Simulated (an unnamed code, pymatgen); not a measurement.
# An unknown phase: cell and symmetry from its lines

Radiation: neutrons of λ = 2.41 Å. One phase. It contains Tl, As and Sc.

Calculated pattern (pymatgen): kinematic powder neutron diffraction, constant wavelength, bound coherent scattering lengths of natural elements, Lorentz factor 1/(sin² θ cos θ), nuclear scattering alone, no thermal factor. Listed are lines of intensity 1 or more between 0° and 90°.

```csv
2θ (°),I
12.862,1.5
37.669,5.2
39.268,7.8
44.252,10.0
52.541,4.7
53.232,16.9
57.797,100.0
65.467,12.8
65.954,5.7
68.113,1.9
74.541,41.6
76.594,2.9
79.082,4.9
84.445,3.4
86.669,3.0
87.664,9.6
89.653,11.6
```

Find the lattice, the cell and the symmetry.

The lines index on tetragonal axes, where 1/d² = (h² + k²)/a² + l²/c². Least squares over the listed lines gives 1/a² = 0.063140 and 1/c² = 0.008639 Å⁻².

```
2θ (°)  1/d² obs  hkl  1/d² calc
12.862   0.00864  001    0.00864
37.669   0.07178  101    0.07178
39.268   0.07776  003    0.07775
44.252   0.09770  102    0.09770
52.541   0.13492  111    0.13492
53.232   0.13823  004    0.13823
57.797   0.16084  112    0.16084
65.467   0.20137  104    0.20137
65.954   0.20404  113    0.20403
68.113   0.21598  005    0.21598
74.541   0.25256  200    0.25256
76.594   0.26451  114    0.26451
79.082   0.27913  105    0.27912
84.445   0.31101  006    0.31102
86.669   0.32434  211    0.32434
87.664   0.33031  203    0.33031
89.653   0.34226  115    0.34226
```

Cell: a = 3.9797 Å, c = 10.7587 Å; volume 170.4 Å³.

In the true structure no condition holds for general hkl: the lattice is primitive. Further conditions: hk0: h+k=2n (conditions on zones mark glide planes, those on rows screw axes). Absences alone leave P4/n and P4/nmm; intensities must choose among them.

The lines alone don't give the cell's content. In the model, 2 formula units of ScTlAs2 fill the cell, 21.3 Å³ a site, density 7.78 g/cm³.

The structure behind the pattern is ScTlAs2 in P4/nmm (no. 129, origin choice 1):

| site | atom | x | y | z |
| --- | --- | --- | --- | --- |
| 2a | Tl | 0 | 0 | 0 |
| 2b | As | 0 | 0 | 1/2 |
| 2c | As | 1/2 | 0 | 0.2486 |
| 2c | Sc | 1/2 | 0 | 0.6948 |

The structure is made up (other elements in a known structure type) and was relaxed with DFT (PBEsol) in that symmetry; it need not be stable.

Run times and hardware (ScTlAs2), all on 4 threads of Arm Neoverse V1, shared host:

| program | run | level | atoms | k-mesh | cutoff | wall time |
| --- | --- | --- | --- | --- | --- | --- |
| pymatgen | neutron powder pattern | – | – | – | – | 1.5 s |
| unnamed code | cell relaxation | PBEsol | 8 | 7×7×3 | 420 eV | 32 s |

[Logs are printed without paths, hosts, clocks, repeated set-up lines and the standing remarks that a program may print on its own settings, such as how far it seeks lower states.]

[A formula made up here can match a known compound.]
